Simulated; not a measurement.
**Simulated STM of Al(110)-(3x1)-Cu surface alloy**

Aim: Tersoff-Hamann images and vacuum spectra of Al(110)-(3x1)-Cu surface alloy.

Calculated with an electronic-structure code; plane-wave DFT, PBE, built-in PAW, in the first sound run; inputs show where later runs differ.

## Step 1: Starting point

The cell holds 15 atoms: 14 Al and 1 Cu. Cell: a = 4.050 Å, b = 8.591 Å, c = 23.204 Å, α = 90.0°, β = 90.0°, γ = 90.0°. Vacuum lies along c.

## Step 2: Relaxation

The structure is relaxed first, because levels and dipoles at a surface follow the positions of the outer atoms.

Contents of input.yaml:

```yaml
crystal:
  lattice:
    - [4.05, 0.0, 0.0]
    - [0.0, 8.5913473914, 0.0]
    - [0.0, 0.0, 23.2035649276]
  atoms:
    - { symbol: Al, position: [0.0, 0.0, 0.3663230209] }
    - { symbol: Al, position: [0.0, 0.33333333, 0.3663230209] }
    - { symbol: Al, position: [0.0, 0.66666667, 0.3663230209] }
    - { symbol: Al, position: [0.5, 0.16666667, 0.4280329882] }
    - { symbol: Al, position: [0.5, 0.5, 0.4280329882] }
    - { symbol: Al, position: [0.5, 0.83333333, 0.4280329882] }
    - { symbol: Al, position: [0.0, 0.0, 0.4897429554] }
    - { symbol: Al, position: [0.0, 0.33333333, 0.4897429554] }
    - { symbol: Al, position: [0.0, 0.66666667, 0.4897429554] }
    - { symbol: Al, position: [0.5, 0.16666667, 0.5514529227] }
    - { symbol: Al, position: [0.5, 0.5, 0.5514529227] }
    - { symbol: Al, position: [0.5, 0.83333333, 0.5514529227] }
    - { symbol: Al, position: [0.0, 0.0, 0.6131628899] }
    - { symbol: Al, position: [0.0, 0.33333333, 0.6131628899] }
    - { symbol: Cu, position: [0.0, 0.66666667, 0.6336769791] }
kpoints:
  mp_grid: { grid: [7, 4, 1] }
hamiltonian:
  xc: pbe
scf:
  occupations: { method: fermi_dirac, width: 0.1 }
  convergence: { dr2_threshold: 1.0e-08 }
efield:
  axis: 3
  dipole_correction: true
  ramp_position: 0.97
  ramp_width: 0.06
relax:
  f_tol: 0.015
  max_steps: 90
  constraints: [{ sites: [0, 1, 2, 3, 4, 5] }]
output:
  write_potential: true
  write_density: true
  volumetric_format: npy
```

Command:

```
> dft run input.yaml --threads 4 --pin off --max-ram 6144MiB --backend cpu --events-out ev --progress --plain --runs-dir out
```

Numbers of over 12 decimals in the logs are rounded to 6 here.

The log of the run:

```text
Engine: dft, x86_64-unknown-linux-gnu
Pseudopotentials: kind: paw
Pseudopotential: Al, paw, valence charge 3, recommended cutoff 420 eV (normal), Al.paw
Pseudopotential: Cu, paw, valence charge 19, recommended cutoff 420 eV (normal), Cu.paw
Functional definition: PBE
  parameter kappa = 0.804
  parameter beta = 0.066725
  exchange = pbe_x(kappa = kappa, mu = beta*pi^2/3)
  correlation = pbe_c(beta = beta)
Crystal: 15 atoms, lattice volume = 807.367 Å³
Basis set: ecut = 420 eV, 15773 PW (Γ), exchange–correlation on 60×120×320 points (8 copies of the dense FFT grid, shifted against one another)
Bands: 46, of which v1, the nominal top of the filled ones, is band 31 counted from 1 (30 counted from 0)
Symmetry: 4 space group operations
Space group: Pmm2 (ITA 25), of the structure as read, at distance tolerance 9.3e-5 Å
k-points: 12 of 28
Non-local potential: Al, projectors of the file, l = 0: 2, l = 1: 2, l = 2: 1
Non-local potential: Cu, projectors of the file, l = 0: 3, l = 1: 2, l = 2: 3, l = 3: 1
PAW form: soft (Blöchl's): semilocal exchange-correlation on the pseudo side does not see the compensation charge
PAW one-centre angular grid: Al, 110 points (default); XC on 64 Gauss nodes
PAW one-centre angular grid: Cu, 590 points (default); XC on 64 Gauss nodes
Initial density: superposition of atomic densities (neutral atoms: chi_scale 0, normalization atom), corrected by the library's trained network
Initial wavefunctions: pseudopotential atomic-orbital guess
Functional: x = pbe(κ = 0.804, μ = 0.219515), c = pbe(β = 0.066725)
SCF iter   1: F=—  HF=-14145.246845 eV  |F-HF|=—  |Δ(HF+E_count)|=         —  Δρ=1.13e-3  dr2=6.13e-2  ethr=1.77e-3  p=-0.037 e·Å  D=-8.38e-3 V/Å  ΔV_dip=0.19 eV  dr2_dipole=1.74e-2  V_vac-E_F(+/−)=4.15/3.96 eV  ⟨swp⟩=11.9  Hψ=3334  notcnv=0
efield: sawtooth ramp at fractional position 0.9700 (set: `efield.ramp_position`, or a place that a band, a saddle search or an elastic batch's reference lends), width 0.0600; the density the first Hamiltonian is built on has a dipole p = -0.037 e·Å; the dipole correction subtracts the counter field D = -8.38e-3 V/Å, which shifts the + side's vacuum level by +0.19 eV against the − side's; the planar-averaged density in the ramp window peaks in size at 1.1e-5 e/Å³
preconditioner: auto → LDOS  [metal: Δε(μ)=0.012 eV  Ē_g=5.610 eV  σ=0.100 eV  W_gap=0.03  n_scr=74 (ndim 8)  ℏωp=9.5 eV  f_vac=0.557  D(μ)=6.05/eV (n_scr^D=22)  β→1.0]
SCF iter   2: F=—  HF=-14145.250651 eV  |F-HF|=—  |Δ(HF+E_count)|=   3.81e-3  Δρ=8.05e-4  dr2=1.09e-2  ethr=1.01e-4  p=-0.022 e·Å  D=-4.82e-3 V/Å  ΔV_dip=0.11 eV  dr2_dipole=2.01e-3  V_vac-E_F(+/−)=4.17/4.05 eV  ⟨swp⟩=2.6  Hψ=1032  notcnv=0  defer=4
SCF iter   3: F=—  HF=-14145.251902 eV  |F-HF|=—  |Δ(HF+E_count)|=   1.25e-3  Δρ=1.48e-3  dr2=1.14e-2  ethr=1.78e-5  p=-0.021 e·Å  D=-4.82e-3 V/Å  ΔV_dip=0.11 eV  dr2_dipole=5.46e-5  V_vac-E_F(+/−)=4.16/4.04 eV  ⟨swp⟩=2.0  Hψ=908  notcnv=0  defer=3
SCF iter   4: F=—  HF=-14145.249979 eV  |F-HF|=—  |Δ(HF+E_count)|=   1.92e-3  Δρ=1.45e-4  dr2=1.95e-4  ethr=1.78e-5  p=-0.023 e·Å  D=-5.14e-3 V/Å  ΔV_dip=0.12 eV  dr2_dipole=5.32e-6  V_vac-E_F(+/−)=4.16/4.04 eV  ⟨swp⟩=2.0  Hψ=668  notcnv=0  defer=3
SCF iter   5: F=—  HF=-14145.250002 eV  |F-HF|=—  |Δ(HF+E_count)|=   2.32e-5  Δρ=4.19e-5  dr2=1.50e-5  ethr=3.19e-7  p=-0.024 e·Å  D=-5.28e-3 V/Å  ΔV_dip=0.12 eV  dr2_dipole=9.04e-7  V_vac-E_F(+/−)=4.17/4.04 eV  ⟨swp⟩=2.0  Hψ=791  notcnv=0  defer=3
SCF iter   6: F=—  HF=-14145.250130 eV  |F-HF|=—  |Δ(HF+E_count)|=   1.28e-4  Δρ=1.30e-5  dr2=1.05e-6  ethr=2.46e-8  p=-0.024 e·Å  D=-5.28e-3 V/Å  ΔV_dip=0.12 eV  dr2_dipole=1.89e-8  V_vac-E_F(+/−)=4.17/4.05 eV  ⟨swp⟩=2.0  Hψ=905  notcnv=0  defer=3
SCF iter   7: F=—  HF=-14145.250151 eV  |F-HF|=—  |Δ(HF+E_count)|=   2.15e-5  Δρ=4.12e-6  dr2=1.38e-7  ethr=1.71e-9  p=-0.024 e·Å  D=-5.29e-3 V/Å  ΔV_dip=0.12 eV  dr2_dipole=5.10e-9  V_vac-E_F(+/−)=4.17/4.05 eV  ⟨swp⟩=2.0  Hψ=828  notcnv=0  defer=3
SCF iter   8: F=—  HF=-14145.250151 eV  |F-HF|=—  |Δ(HF+E_count)|=   7.25e-8  Δρ=1.14e-6  dr2=1.10e-8  ethr=2.27e-10  p=-0.024 e·Å  D=-5.29e-3 V/Å  ΔV_dip=0.12 eV  dr2_dipole=8.12e-10  V_vac-E_F(+/−)=4.17/4.05 eV  ⟨swp⟩=2.2  Hψ=861  notcnv=0  defer=3
SCF iter   9: F=-14145.250151 eV  HF=-14145.250151 eV  |F-HF|=2.90e-9  |Δ(HF+E_count)|=   2.00e-8  Δρ=1.42e-7  dr2=1.40e-10  ethr=1.64e-11  p=-0.024 e·Å  D=-5.29e-3 V/Å  ΔV_dip=0.12 eV  dr2_dipole=1.24e-13  V_vac-E_F(+/−)=4.17/4.05 eV  ⟨swp⟩=9.7  Hψ=3410  notcnv=0
SCF 1 converged in 9 iterations: F = -14145.250151 eV  dr2 = 1.40e-10
  greatest PAW one-centre occupation: 1.000 electrons in one spin orbital (limit 2), on the Cu atom at site 14 (counted from 0), in its partial waves of l = 0
relax step   1: F+E_penalty+E_count = -14145.25015145 eV  Δ(F+E_penalty+E_count) = +0.000e0 eV  max|allowed force component| = 1.291e0 eV/Å  Δτ_max = 0.0000 Å  (9 SCF iters, accepted)
Initial density: handed on by an earlier stage of this run
Initial wavefunctions: those handed on with the density
iter 1 solved again at ethr=5.73e-4 eV; its pass at ethr=3.10e-3 eV (dr2=3.50e-1 eV) is discarded
SCF iter   1: F=—  HF=-14145.641797 eV  |F-HF|=—  |Δ(HF+E_count)|=         —  Δρ=7.92e-3  dr2=3.41e-1  ethr=5.73e-4  p=-0.024 e·Å  D=-5.29e-3 V/Å  ΔV_dip=0.12 eV  dr2_dipole=6.88e-4  V_vac-E_F(+/−)=4.15/4.03 eV  ⟨swp⟩=1.2  Hψ=2145  notcnv=0  defer=6
efield: sawtooth ramp at fractional position 0.9700 (set: `efield.ramp_position`, or a place that a band, a saddle search or an elastic batch's reference lends), width 0.0600; the density the first Hamiltonian is built on has a dipole p = -0.024 e·Å; the dipole correction subtracts the counter field D = -5.29e-3 V/Å, which shifts the + side's vacuum level by +0.12 eV against the − side's; the planar-averaged density in the ramp window peaks in size at 1.6e-6 e/Å³
preconditioner: auto → LDOS  [metal: Δε(μ)=0.038 eV  Ē_g=5.619 eV  σ=0.100 eV  W_gap=0.10  n_scr=74 (ndim 8)  ℏωp=9.5 eV  f_vac=0.559  D(μ)=6.26/eV (n_scr^D=22)  β→1.0]
SCF iter   2: F=—  HF=-14145.722642 eV  |F-HF|=—  |Δ(HF+E_count)|=   8.08e-2  Δρ=1.20e-2  dr2=6.62e-1  ethr=5.59e-4  p=-0.043 e·Å  D=-9.68e-3 V/Å  ΔV_dip=0.22 eV  dr2_dipole=5.55e-3  V_vac-E_F(+/−)=4.26/4.04 eV  ⟨swp⟩=2.8  Hψ=1134  notcnv=0  defer=6  recentre
SCF iter   3: F=—  HF=-14145.593115 eV  |F-HF|=—  |Δ(HF+E_count)|=   1.30e-1  Δρ=3.27e-3  dr2=6.03e-2  ethr=5.59e-4  p=-0.025 e·Å  D=-5.63e-3 V/Å  ΔV_dip=0.13 eV  dr2_dipole=6.98e-4  V_vac-E_F(+/−)=4.17/4.04 eV  ⟨swp⟩=2.2  Hψ=1196  notcnv=0  defer=6
[...]
relax step   4: F+E_penalty+E_count = -14146.07272688 eV  Δ(F+E_penalty+E_count) = -2.150e-1 eV  max|allowed force component| = 8.577e-1 eV/Å  Δτ_max = 0.1950 Å  (9 SCF iters, accepted)
[...]
relax step   5: F+E_penalty+E_count = -14146.20812791 eV  Δ(F+E_penalty+E_count) = -1.354e-1 eV  max|allowed force component| = 3.867e-1 eV/Å  Δτ_max = 0.1950 Å  (10 SCF iters, accepted)
[...]
relax step   6: F+E_penalty+E_count = -14146.27021542 eV  Δ(F+E_penalty+E_count) = -6.209e-2 eV  max|allowed force component| = 4.244e-2 eV/Å  Δτ_max = 0.2000 Å  (9 SCF iters, accepted)
SCF iter   1: F=—  HF=-14146.270750 eV  |F-HF|=—  |Δ(HF+E_count)|=         —  Δρ=3.16e-4  dr2=8.44e-4  ethr=3.67e-5  p=-0.030 e·Å  D=-6.68e-3 V/Å  ΔV_dip=0.16 eV  dr2_dipole=1.45e-6  V_vac-E_F(+/−)=4.17/4.02 eV  ⟨swp⟩=2.0  Hψ=1180  notcnv=0  defer=7
efield: sawtooth ramp at fractional position 0.9700 (set: `efield.ramp_position`, or a place that a band, a saddle search or an elastic batch's reference lends), width 0.0600; the density the first Hamiltonian is built on has a dipole p = -0.030 e·Å; the dipole correction subtracts the counter field D = -6.68e-3 V/Å, which shifts the + side's vacuum level by +0.16 eV against the − side's; the planar-averaged density in the ramp window peaks in size at 1.5e-6 e/Å³
preconditioner: auto → LDOS  [metal: Δε(μ)=0.035 eV  Ē_g=5.987 eV  σ=0.100 eV  W_gap=0.09  n_scr=74 (ndim 8)  ℏωp=9.5 eV  f_vac=0.572  D(μ)=6.96/eV (n_scr^D=22)  β→1.0]
SCF iter   2: F=—  HF=-14146.270807 eV  |F-HF|=—  |Δ(HF+E_count)|=   5.74e-5  Δρ=5.87e-4  dr2=1.70e-3  ethr=1.38e-6  p=-0.030 e·Å  D=-6.75e-3 V/Å  ΔV_dip=0.16 eV  dr2_dipole=3.98e-6  V_vac-E_F(+/−)=4.18/4.02 eV  ⟨swp⟩=2.0  Hψ=1017  notcnv=0  defer=7
SCF iter   3: F=—  HF=-14146.270654 eV  |F-HF|=—  |Δ(HF+E_count)|=   1.53e-4  Δρ=3.80e-4  dr2=7.33e-4  ethr=1.38e-6  p=-0.030 e·Å  D=-6.66e-3 V/Å  ΔV_dip=0.15 eV  dr2_dipole=1.64e-6  V_vac-E_F(+/−)=4.17/4.02 eV  ⟨swp⟩=2.0  Hψ=904  notcnv=0  defer=7
SCF iter   4: F=—  HF=-14146.270542 eV  |F-HF|=—  |Δ(HF+E_count)|=   1.13e-4  Δρ=1.19e-4  dr2=7.13e-5  ethr=1.20e-6  p=-0.030 e·Å  D=-6.69e-3 V/Å  ΔV_dip=0.16 eV  dr2_dipole=1.39e-7  V_vac-E_F(+/−)=4.17/4.02 eV  ⟨swp⟩=2.0  Hψ=615  notcnv=0  defer=7
SCF iter   5: F=—  HF=-14146.270725 eV  |F-HF|=—  |Δ(HF+E_count)|=   1.83e-4  Δρ=2.15e-5  dr2=2.29e-6  ethr=1.17e-7  p=-0.030 e·Å  D=-6.71e-3 V/Å  ΔV_dip=0.16 eV  dr2_dipole=2.46e-9  V_vac-E_F(+/−)=4.17/4.02 eV  ⟨swp⟩=2.8  Hψ=1010  notcnv=0  defer=7
SCF iter   6: F=—  HF=-14146.270738 eV  |F-HF|=—  |Δ(HF+E_count)|=   1.30e-5  Δρ=4.03e-6  dr2=1.19e-7  ethr=3.76e-9  p=-0.030 e·Å  D=-6.71e-3 V/Å  ΔV_dip=0.16 eV  dr2_dipole=9.38e-9  V_vac-E_F(+/−)=4.17/4.02 eV  ⟨swp⟩=2.0  Hψ=916  notcnv=0  defer=7
SCF iter   7: F=—  HF=-14146.270738 eV  |F-HF|=—  |Δ(HF+E_count)|=   4.46e-8  Δρ=1.99e-6  dr2=2.49e-8  ethr=1.95e-10  p=-0.030 e·Å  D=-6.71e-3 V/Å  ΔV_dip=0.16 eV  dr2_dipole=7.78e-10  V_vac-E_F(+/−)=4.17/4.02 eV  ⟨swp⟩=2.2  Hψ=758  notcnv=0  defer=7
SCF iter   8: F=-14146.270738 eV  HF=-14146.270738 eV  |F-HF|=6.16e-9  |Δ(HF+E_count)|=   8.27e-9  Δρ=2.27e-7  dr2=4.57e-10  ethr=1.64e-11  p=-0.030 e·Å  D=-6.71e-3 V/Å  ΔV_dip=0.16 eV  dr2_dipole=3.19e-11  V_vac-E_F(+/−)=4.17/4.02 eV  ⟨swp⟩=9.4  Hψ=3328  notcnv=0
SCF 7 converged in 8 iterations: F = -14146.270738 eV  dr2 = 4.57e-10
relax step   7: F+E_penalty+E_count = -14146.27073833 eV  Δ(F+E_penalty+E_count) = -5.229e-4 eV  max|allowed force component| = 7.232e-3 eV/Å  Δτ_max = 0.0082 Å  (8 SCF iters, accepted)
NSCF: frozen V_eff on 12 k-points
the band table was solved once a step of the walk had ended and its energy, with any forces and stress, was formed, with the checks that follow a solve (3273 applications of the Hamiltonian). They found nothing against the state; the energy, forces and stress were not computed again (output.eigenvalues in the input reference)
SCF converged after 8 iterations
Free energy (F): -14146.270738 eV
Harris-Foulkes:  -14146.270738 eV  (|F-HF|=6.16e-9)
Internal energy: -14146.046954 eV  (E = F + TS)
E sigma→0 (E₀):  -14146.158846 eV
Entropy (-TS):   -0.223785 eV (-14.919 meV/atom)
Fermi energy:    -0.281381 eV
Dipole field:    D = -0.006717 V/Å  (p = -0.029969 e·Å, saw-weighted, corrected)
Work function:   Φ+ = 4.1743 eV   Φ− = 4.0184 eV
Levels:          The Fermi level and band energies are counted from a zero that moves with the ramp; work functions are not
--- Per-component energies (eV) ---
  E_band       = -874.774031
  E_kinetic    = 600.368707
  E_local      = -25375.180722  (includes V_loc(G=0)·N_el)
  E_nonlocal   = 536.952846
  E_hartree    = 12186.226785
  E_xc         = -634.142278
  E_vxc        = -505.118497  (∫ρ·V_xc dr)
  E_paw        = -8205.931398  (= ΣΔE_a)
  E_vpaw       = -504.384428  (= ΣTr[D̂ρ^β])
  E_aug_tail   = 0.000251  (compensation charges beyond the density's cutoff)
  E_efield     = 0.000101  (sawtooth field / dipole correction)
  E_vefield    = 0.136540  (∫n·V_field dr)
  E_ewald      = 6745.658755
  E_smearing   = -0.223785  (= −TS)
  E_closure    = -0.000000  (closes the sum)
  Σ components = -14146.270738   (vs F -14146.270738, Δ=0.00e0)
--- Forces (eV/Å), atoms counted from 1 ---
  atom   1  Al     0.00000000    -0.03724219     0.17934944
  atom   2  Al     0.00000000     0.03724219     0.17934944
  atom   3  Al     0.00000000     0.00000000     0.11846257
  atom   4  Al    -0.00000000     0.00000000    -0.18405175
  atom   5  Al    -0.00000000     0.00092256    -0.14670715
  atom   6  Al    -0.00000000    -0.00092256    -0.14670715
  atom   7  Al    -0.00000000    -0.00723176    -0.00201005
  atom   8  Al    -0.00000000     0.00723176    -0.00201005
  atom   9  Al    -0.00000000     0.00000000    -0.00254455
  atom  10  Al     0.00000000     0.00000000     0.00672766
  atom  11  Al     0.00000000    -0.00231907     0.00100508
  atom  12  Al    -0.00000000     0.00231907     0.00100508
  atom  13  Al     0.00000000     0.00311776    -0.00132989
  atom  14  Al    -0.00000000    -0.00311776    -0.00132989
  atom  15  Cu     0.00000000     0.00000000     0.00080546
  max |Σ_I F_I| component: 1.43e-5 eV/Å
--- Band table (eV; the first three rows and the last of 12) ---
  k-point 0: bands = [... 27 lower, -0.7353, -0.7268, -0.6306, -0.4679, 0.5851, 0.7233, 0.9214, 0.9526, ... 11 higher]
  k-point 1: bands = [... 27 lower, -0.5982, -0.3280, -0.0402, 0.0587, 0.1569, 0.3333, 0.5832, 0.8663, ... 11 higher]
  k-point 2: bands = [... 27 lower, -0.5421, -0.4198, -0.3362, -0.0615, 0.9174, 0.9469, 1.4055, 1.4354, ... 11 higher]
  k-point 11: bands = [... 27 lower, -1.8829, -1.7649, -1.2669, -0.9384, -0.7628, 0.1602, 0.5462, 0.7809, ... 11 higher]
--- Relaxed structure (7 steps of the walk, 7 accepted, 0 SCFs on fresh bases) ---
  F+E_penalty+E_count = -14146.27073833 eV   max|allowed force component| = 7.232e-3 eV/Å
  atoms:
    - { symbol: Al, position: [0.0, 1.6666666713405223e-9, 0.366323] }
    - { symbol: Al, position: [0.0, 0.333333, 0.366323] }
    - { symbol: Al, position: [0.0, 0.666667, 0.366323] }
    - { symbol: Al, position: [0.5, 0.166667, 0.428033] }
    - { symbol: Al, position: [0.5, 0.500000, 0.428033] }
    - { symbol: Al, position: [0.5, 0.833333, 0.428033] }
    - { symbol: Al, position: [-2.2971130865803537e-18, -0.0015621, 0.487335] }
    - { symbol: Al, position: [-2.2971130865803537e-18, 0.334895, 0.487335] }
    - { symbol: Al, position: [-3.88289595439806e-18, 0.666667, 0.485673] }
    - { symbol: Al, position: [0.5, 0.166667, 0.549501] }
    - { symbol: Al, position: [0.5, 0.504205, 0.554312] }
    - { symbol: Al, position: [0.5, 0.829129, 0.554312] }
    - { symbol: Al, position: [-6.650567660643991e-18, -0.00343886, 0.606192] }
    - { symbol: Al, position: [-6.650567660643991e-18, 0.336772, 0.606192] }
    - { symbol: Cu, position: [-4.051662084486291e-17, 0.666667, 0.591212] }
```

Elapsed: 48 s, on 4 threads of Intel Xeon Platinum 8488C (Sapphire Rapids), shared host; peak memory 1.4 GiB; 3 min of CPU time.

Relaxation path:

```csv
step,energy less that of the first step (eV),largest force component (eV/Å)
1,0.0000,1.2911
2,-0.3337,1.2557
3,-0.6075,1.1328
4,-0.8226,0.8577
5,-0.9580,0.3867
6,-1.0201,0.0424
7,-1.0206,0.0072
```

Forces are held to the 4 operations that the run works with; a distortion that breaks them can't arise in this run.

The atoms that moved most (Å):

```csv
atom,dx,dy,dz,length
Cu15,0.000,0.000,-0.985,0.985
Al14,0.000,0.030,-0.162,0.164
Al13,0.000,-0.030,-0.162,0.164
Al9,0.000,0.000,-0.094,0.094
Al11,0.000,0.036,0.066,0.076
Al12,0.000,-0.036,0.066,0.076
Al8,0.000,0.013,-0.056,0.057
Al7,0.000,-0.013,-0.056,0.057
```

Numbers from this step:

```
energy at zero smearing        : -14146.1588 eV
work function, upper face      : 4.174 eV
work function, lower face      : 4.018 eV
dipole along the normal        : -0.02997 e·Å
step between the vacuum levels : 0.1559 eV
```

The relaxation took 7 steps and lowered the energy by 1.0 eV; the largest force on the free atoms ends at 0.0072 eV/Å.

The work function of the upper face is 4.17 eV.

(Part 1 of 4 ends here.)

[Logs are printed without paths, hosts, clocks, repeated set-up lines and the standing remarks that a program may print on its own settings, such as how far it seeks lower states.]

[Hosts, paths, dates, database ids (printed as entryN), source tags and the programs' standing remarks are cut or masked in the printed files.]
